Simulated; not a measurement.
# Ag(100) / 1 layer Au(100) / Ag(100): resistance against film thickness, part 3 of 3

Aim: what a thin film of another metal adds to the resistance, first Ag(100) / 1 layer Au(100) / Ag(100).

unnamed code; plane-wave DFT, PBEsol, PAW files; ballistic transport by layer matching (Landauer), zero bias.

So far. Step 6 (With 9 layers, k-mesh 13×13×1, film layers 9): The conductance of the junction is 8.1e14 S/m², 0.15 % under the 8.1e14 S/m² of the last finished run, within the error estimates, leads' steps apart, of 4.9 and 4.5 %.

### 8. With 3 layers

A repeat with a deliberate mistake in the input, to see how the program answers it.

This step: plane-wave DFT, PBEsol, PAW files; ballistic transport by layer matching (Landauer), zero bias; changed: scf.max_iter = 5.

System of this step: Ag(100) / 3 layers Au(100) / Ag(100). The cell holds 11 atoms: 8 Ag and 3 Au. Cell: a = 2.889 Å, b = 2.889 Å, c = 22.531 Å, α = 86.3°, β = 86.3°, γ = 90.0°. It derives from Ag and Au. Regions: lead, 8 atoms (8 Ag); films, 3 atoms (3 Au). The structure is stacked along c, and the current runs across the ab planes.

input.yaml

```yaml
crystal:
  lattice:
    - [2.8893797293, 0.0, 0.0]
    - [0.0, 2.8893797293, 0.0]
    - [1.4446898646, 1.4446898646, 22.4383945577]
  atoms:
    - { symbol: Ag, position: [0.9772365621, 0.9772365621, 0.0455268757] }
    - { symbol: Ag, position: [0.4317096864, 0.4317096864, 0.1365806271] }
    - { symbol: Ag, position: [0.8861828107, 0.8861828107, 0.2276343785] }
    - { symbol: Ag, position: [0.340655935, 0.340655935, 0.3186881299] }
    - { symbol: Au, position: [0.7952616648, 0.7952616648, 0.4094766704] }
    - { symbol: Au, position: [0.25, 0.25, 0.5] }
    - { symbol: Au, position: [0.7047383352, 0.7047383352, 0.5905233296] }
    - { symbol: Ag, position: [0.159344065, 0.159344065, 0.6813118701] }
    - { symbol: Ag, position: [0.6138171893, 0.6138171893, 0.7723656215] }
    - { symbol: Ag, position: [0.0682903136, 0.0682903136, 0.8634193729] }
    - { symbol: Ag, position: [0.5227634379, 0.5227634379, 0.9544731243] }
kpoints:
  mp_grid: { grid: [13, 13, 2] }
hamiltonian:
  xc: pbesol
scf:
  occupations: { method: fermi_dirac, width: 0.1 }
  max_iter: 5
output:
  transmission:
    leads: [[0, 1]]
    kmesh: [26, 26]
    e_range: [-0.27, 0.27]
    de: 0.036
  write_potential: true
  write_density: true
  volumetric_format: npy
```

The run is started by

```console
> dft run input.yaml --threads 4 --pin off --max-ram 8192MiB --backend cpu --events-out ev --progress --plain --runs-dir out
```

Numbers of over 12 decimals in the logs are rounded to 6 here.

The log of the run:

```text
Warning: crystal.symmetry: narrowed to the stabiliser of the k-point mesh — unitary ops 16 → 4; excluded 12 operations that carry a point of the 13×13×2 mesh (shift [0, 0, 0]) off the mesh (the run samples exactly the mesh kpoints.mp_grid names, as under crystal.symmetry.detect: false, and its converged state has the mesh's symmetry, not the crystal's; ε∞, the Born charges and the force constants of a linear response (`dielectric:` by the response, `phonons.method: dfpt`) are averaged over those of the crystal's operations that the state keeps within a tolerance, where `mesh_tensors`, `unaveraged_element` or `gamma_mean_max_change_ev_ang2` stands beside them; [rest of the remark cut]
Engine: dft, aarch64-unknown-linux-gnu
Pseudopotentials: kind: paw
Pseudopotential: Ag, paw, valence charge 19, recommended cutoff 420 eV (normal), Ag.paw
Pseudopotential: Au, paw, valence charge 19, recommended cutoff 420 eV (normal), Au.paw
Functional definition: PBEsol
  exchange = pbesol_x
  correlation = pbesol_c
Crystal: 11 atoms, lattice volume = 187.327 Å³
Basis set: ecut = 420 eV, 3647 PW (Γ)
Bands: 126, of which v1, the nominal top of the filled ones, is band 105 counted from 1 (104 counted from 0)
Symmetry: 4 space group operations
k-points: 98 of 338
Non-local potential: Ag, projectors of the file, l = 0: 3, l = 1: 2, l = 2: 2, l = 3: 1
Non-local potential: Au, projectors of the file, l = 0: 3, l = 1: 2, l = 2: 2, l = 3: 1
PAW form: soft (Blöchl's): semilocal exchange-correlation on the pseudo side does not see the compensation charge
PAW frozen core: Ag, regenerated for the run's functional, and the local potential with it (the file was generated under x = pbe(κ = 0.804, μ = 0.219515), c = pbe(β = 0.066725))
PAW frozen core: Au, regenerated for the run's functional, and the local potential with it (the file was generated under x = pbe(κ = 0.804, μ = 0.219515), c = pbe(β = 0.066725))
PAW one-centre angular grid: Ag, 590 points (default); XC on 64 Gauss nodes
PAW one-centre angular grid: Au, 590 points (default); XC on 64 Gauss nodes
Initial density: superposition of atomic densities (neutral atoms: chi_scale 0, normalization atom), corrected by the library's trained network
Initial wavefunctions: pseudopotential atomic-orbital guess
Functional: x = pbesol(κ = 0.804, μ = 0.123457), c = pbesol(β = 0.046)
SCF iter   1: F=—  HF=-99199.489328 eV  |F-HF|=—  |Δ(HF+E_count)|=         —  Δρ=9.57e-3  dr2=8.30e-1  ethr=1.77e-3  ⟨swp⟩=4.7  Hψ=36754  notcnv=0  defer=716
preconditioner: auto → Kerker (q_TF=auto, 2.779 Å⁻¹)  [metal: Δε(μ)=0.015 eV  Ē_g=10.884 eV  σ=0.100 eV  W_gap=0.04  n_scr=66 (ndim 8)  ℏωp=29.8 eV  f_vac=0.000  D(μ)=2.96/eV (n_scr^D=12)]
SCF iter   2: F=—  HF=-99199.443715 eV  |F-HF|=—  |Δ(HF+E_count)|=   4.56e-2  Δρ=3.29e-3  dr2=4.24e-1  ethr=3.97e-4  ⟨swp⟩=1.2  Hψ=14261  notcnv=0  defer=822
SCF iter   3: F=—  HF=-99199.432213 eV  |F-HF|=—  |Δ(HF+E_count)|=   1.15e-2  Δρ=1.22e-3  dr2=1.47e-1  ethr=2.03e-4  ⟨swp⟩=7.5  Hψ=72269  notcnv=0
SCF iter   4: F=—  HF=-99199.427903 eV  |F-HF|=—  |Δ(HF+E_count)|=   4.31e-3  Δρ=6.92e-4  dr2=2.10e-2  ethr=7.02e-5  ⟨swp⟩=4.9  Hψ=60456  notcnv=0
SCF iter   5: F=—  HF=-99199.427171 eV  |F-HF|=—  |Δ(HF+E_count)|=   7.32e-4  Δρ=3.93e-4  dr2=1.61e-3  ethr=1.01e-5  ⟨swp⟩=4.3  Hψ=44550  notcnv=0
Error: did not converge after 5 iterations: dr2 = 1.61e-3 (threshold 1.00e-7), under the density mixer `msr1`, which `scf.mixing.algorithm: auto` chose by the deck's other keys (type `scf.mixing.algorithm: msr1` to keep it); raise `scf.max_iter`, which need not help a stalled SCF, or adjust the mixing (`scf.mixing`) or, under a smearing, its width (`scf.occupations.width`, in either direction: another width is another result); this SCF holds its density and magnetisation to the symmetry operations that it keeps, and cannot end on a state that breaks one of them: if the state sought breaks one, re-run with `crystal.symmetry.detect: [rest of the remark cut]
```

Elapsed: 34 s, on 4 threads of Arm Neoverse V2, shared host; peak memory 1.7 GiB.

Residual by cycle:

cycle, log10 residual and a bar from the least value:
```
        1       -0.1 ##############################
        2       -0.4 ###########################
        3       -0.8 ######################
        4       -1.7 ############
        5       -2.8
```

The run stopped without converging, so none of its numbers is a property of the system.

After 5 cycles the residual stands at 0.0016. The cap of 5 cycles in the input ended the loop.

The program's message: “Error: did not converge after 5 iterations: dr2 = 1.61e-3 (threshold 1.00e-7), under the density mixer `msr1`, which `scf.mixing.algorithm: auto` chose by the deck's other keys (type `scf.mixing.algor …”

The fault put into the input: too few SCF iterations (scf.max_iter = 5).

### 9. What came out

```yaml
area_resistance_1_layer: 0.0826 fΩ m²
area_resistance_3_layers: 0.0753 fΩ m²
area_resistance_5_layers: 0.0675 fΩ m²
area_resistance_7_layers: 0.0672 fΩ m²
area_resistance_9_layers: 0.0699 fΩ m²
```

The stack adds 0.083 fΩ m² with 1 layer and 0.070 fΩ m² with 9. From 3 layers on no step exceeds the two runs' error estimates together, as expected where only the two interfaces scatter; half the mean, 0.035 fΩ m², is a rough coherent figure for one interface. Atoms sit on ideal sites and aren't relaxed. Spin-orbit coupling is left out, which matters for Au.

[Logs are printed without paths, hosts, clocks, repeated set-up lines and the standing remarks that a program may print on its own settings, such as how far it seeks lower states.]

[Hosts, paths, dates, database ids (printed as entryN), source tags and the programs' standing remarks are cut or masked in the printed files.]
